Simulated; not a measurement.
# Changed inputs in constrained RPA: KNiF3 (cubic perovskite) (Pm-3m), part 2 of 2

Aim: hold the target of a cRPA run on KNiF3 (cubic perovskite) (Pm-3m) and move one thing at a time.

Constrained RPA on LDA, plane waves, PAW.

So far. Step 5 (Changed: accuracy high): On the Ni d shell, screening brings the on-site interaction from 23.3 eV down to U = 8.23 eV. Step 6 (Changed: smooth pair densities): On the Ni d shell, screening brings the on-site interaction from 23.3 eV down to U = 8.32 eV.

## 8. Changed: volume -3 %

The cell differs from the one that the last finished run ended in (a 3.875 → 3.836 Å, b 3.875 → 3.836 Å, c 3.875 → 3.836 Å).

Contents of input.yaml:

```yaml
crystal:
  lattice:
    - [0.0, -3.8358227777, 0.0]
    - [0.0, 0.0, 3.8358227777]
    - [-3.8358227777, 0.0, 0.0]
  atoms:
    - { symbol: K, position: [0.0, 0.0, 0.0] }
    - { symbol: Ni, position: [0.5, 0.5, 0.5] }
    - { symbol: F, position: [0.5, 0.5, 0.0] }
    - { symbol: F, position: [0.5, 0.0, 0.5] }
    - { symbol: F, position: [0.0, 0.5, 0.5] }
kpoints:
  mp_grid: { grid: [6, 6, 6] }
hamiltonian:
  xc: lda
scf:
  occupations: { method: gaussian, width: 0.08 }
  n_extra_bands: 19
  max_iter: 150
  lower_state_search: "off"
output:
  crpa:
    kmesh: [4, 4, 4]
    target_bands: [v4, c1]
    projections: [{ species: Ni, l: d, shell: 3 }]
  local_orbitals:
    kmesh: [8, 8, 8]
    orbitals: [{ species: Ni, l: d, shell: 3 }]
    window: { bands: [v4, c1] }
    seedname: lo
```

On the command line:

```sh
dft run input.yaml --threads 4 --pin off --max-ram 9216MiB --backend cpu --events-out ev --progress --plain --runs-dir out
```

Numbers of over 12 decimals in the logs are rounded to 6 here.

Log:

```text
[...]
Crystal: 5 atoms, lattice volume = 56.439 Å³
Basis set: ecut = 420 eV, 1141 PW (Γ)
Bands: 43, of which v1, the nominal top of the filled ones, is band 24 counted from 1 (23 counted from 0)
Symmetry: 48 space group operations
[...]
k-points: 20 of 216
[...]
χ-basis size per q: N_G = 196..216
[...]
screened: U = 8.2543 eV, U' = 6.9551 eV, J = 0.6482 eV
      screened d-shell averages: U_bar = F0 = 7.2149 eV, J_bar = 0.9081 eV
      screened, to within: U = 2.8e-2 eV, U' = 2.8e-2 eV, J = 1.1e-3 eV
      screened d-shell averages, to within: U_bar = 2.6e-2 eV, J_bar = 1.6e-3 eV
      bare: V = 23.2668 eV, V' = 21.6591 eV, J = 0.7802 eV
      bare d-shell averages: V_bar = F0 = 21.9806 eV, J_bar = 1.1017 eV
[...]
[key lines of the parts left out:]
SCF converged after 7 iterations
Free energy (F): -9653.157996 eV
Fermi energy:    8.648367 eV
```

It took 75 s on 4 threads of Intel Xeon Platinum 8259CL at 2.50GHz (Skylake/Cascade Lake), shared host; peak memory 0.62 GiB; 4.4 min of CPU time.

This step gave:

```
U                                                 : 8.254 eV
U prime (inter-orbital)                           : 6.955 eV
J                                                 : 0.6482 eV
bare V                                            : 23.27 eV
bare J                                            : 0.7802 eV
stated bound on U                                 : 0.02733 eV
U over bare V                                     : 0.3548
electrons in the window                           : 8.000
head of the constrained inverse dielectric matrix : 0.4195
least eigenvalue of the projection's overlap      : 0.6744
target functions                                  : 5
bands in the sums                                 : 50
r.m.s. miss of the model bands                    : 1.07e-4 eV
width of the target bands                         : 2.950 eV
weight of the projected orbitals in the window    : 0.8633
```

On the Ni d shell, screening brings the on-site interaction from 23.3 eV down to U = 8.25 eV.

## 9. Changed: potentials

input.yaml, the sections that differ from step 8:

```yaml
crystal:
  lattice:
    - [0.0, -3.87496653, 0.0]
    - [0.0, 0.0, 3.87496653]
    - [-3.87496653, 0.0, 0.0]
  atoms:
    - { symbol: K, position: [0.0, 0.0, 0.0] }
    - { symbol: Ni, position: [0.5, 0.5, 0.5] }
    - { symbol: F, position: [0.5, 0.5, 0.0] }
    - { symbol: F, position: [0.5, 0.0, 0.5] }
    - { symbol: F, position: [0.0, 0.5, 0.5] }
hamiltonian:
  xc: lda
  pseudopotentials: { kind: paw, source: dft }
output:
  crpa:
    kmesh: [4, 4, 4]
    target_bands: [v4, c1]
    projections: [{ species: Ni, l: d, shell: 3 }]
# kpoints, scf: as in step 8
```

Log:

```text
[...]
Crystal: 5 atoms, lattice volume = 58.184 Å³
Basis set: ecut = 1050 eV, 4457 PW (Γ)
Bands: 43, of which v1, the nominal top of the filled ones, is band 24 counted from 1 (23 counted from 0)
Symmetry: 48 space group operations
[...]
k-points: 20 of 216
[...]
χ-basis size per q: N_G = 203..228
[...]
screened: U = 8.2177 eV, U' = 6.9227 eV, J = 0.6465 eV
      screened d-shell averages: U_bar = F0 = 7.1817 eV, J_bar = 0.9055 eV
      screened, to within: U = 7.5e-3 eV, U' = 7.5e-3 eV, J = 8.0e-4 eV
      screened d-shell averages, to within: U_bar = 6.2e-3 eV, J_bar = 1.2e-3 eV
      bare: V = 23.2629 eV, V' = 21.6566 eV, J = 0.7801 eV
      bare d-shell averages: V_bar = F0 = 21.9778 eV, J_bar = 1.1013 eV
[...]
[key lines of the parts left out:]
SCF converged after 9 iterations
Free energy (F): -9653.009801 eV
Fermi energy:    8.158337 eV
```

It took 6.3 min on 4 threads; peak memory 1.2 GiB; 23 min of CPU time.

This step gave:

- U: 8.218 eV
- U prime (inter-orbital): 6.923 eV
- J: 0.6465 eV
- bare V: 23.26 eV
- bare J: 0.7801 eV
- stated bound on U: 0.007413 eV
- U over bare V: 0.3533
- electrons in the window: 8.000
- head of the constrained inverse dielectric matrix: 0.4215
- least eigenvalue of the projection's overlap: 0.6984
- target functions: 5
- bands in the sums: 50
- width of the target bands: 2.798 eV
- weight of the projected orbitals in the window: 0.8730

On the Ni d shell, screening brings the on-site interaction from 23.3 eV down to U = 8.22 eV.

## 10. Side by side

Times are wall times on 4 threads of Intel Xeon Platinum 8259CL at 2.50GHz (Skylake/Cascade Lake), shared host, good to a factor of about two.

| run | bare V (eV) | U (eV) | J (eV) | bound on U (eV) | width (eV) | time |
| --- | --- | --- | --- | --- | --- | --- |
| target window | 23.27 | 8.231 | 0.649 | 0.0276 | 2.79 | 83 s |
| 6×6×6 mesh | 23.25 | 8.277 | 0.648 | 0.0278 | 2.79 | 8.1 min |
| 2×2×2 mesh | 23.70 | 8.760 | 0.662 | 0.0214 | 2.79 | 9.9 s |
| accuracy high | 23.27 | 8.233 | 0.649 | 0.0012 | 2.79 | 2.2 min |
| smooth pair densities | 23.27 | 8.324 | 0.704 | 0.0046 | 2.79 | 1.7 min |
| volume -3 % | 23.27 | 8.254 | 0.648 | 0.0273 | 2.95 | 75 s |
| potentials | 23.26 | 8.218 | 0.646 | 0.0074 | 2.80 | 6.3 min |

## 11. What came out

```json
{
  "target window": "U 8.23 eV, J 0.65 eV",
  "6×6×6 mesh": "U 8.28 eV, J 0.65 eV",
  "2×2×2 mesh": "U 8.76 eV, J 0.66 eV",
  "accuracy high": "U 8.23 eV, J 0.65 eV",
  "smooth pair densities": "U 8.32 eV, J 0.70 eV",
  "volume -3 %": "U 8.25 eV, J 0.65 eV",
  "potentials": "U 8.22 eV, J 0.65 eV"
}
```

**Reading.** 6×6×6 mesh moves U by +0.05 eV (within the solver's bounds, for the mean over orbitals) at 5.8 times the time. 2×2×2 mesh moves U by +0.53 eV at 0.12 times the time. Accuracy high moves U by +0.002 eV (within the solver's bounds, for the mean over orbitals). Smooth pair densities moves U by +0.09 eV. Volume -3 % moves U by +0.02 eV (within the solver's bounds, for the mean over orbitals). Potentials moves U by −0.01 eV (within the solver's bounds, for the mean over orbitals) at 4.5 times the time. The printed bound covers the solver alone, not the mesh. The parent state is non-magnetic and the interaction static (zero frequency); U depends on the window and the orbitals, so it belongs to this model alone.

[Paths, hosts, dates, memory and timing lines, banners, echoed tables and standing remarks are left out of the program output.]

[Logs are printed without paths, hosts, clocks, repeated set-up lines and the standing remarks that a program may print on its own settings, such as how far it seeks lower states.]

[Runs of the session that timed out or met a known fault of the program may be left out.]

[Hosts, paths, dates, database ids (printed as entryN), source tags and the programs' standing remarks are cut or masked in the printed files.]
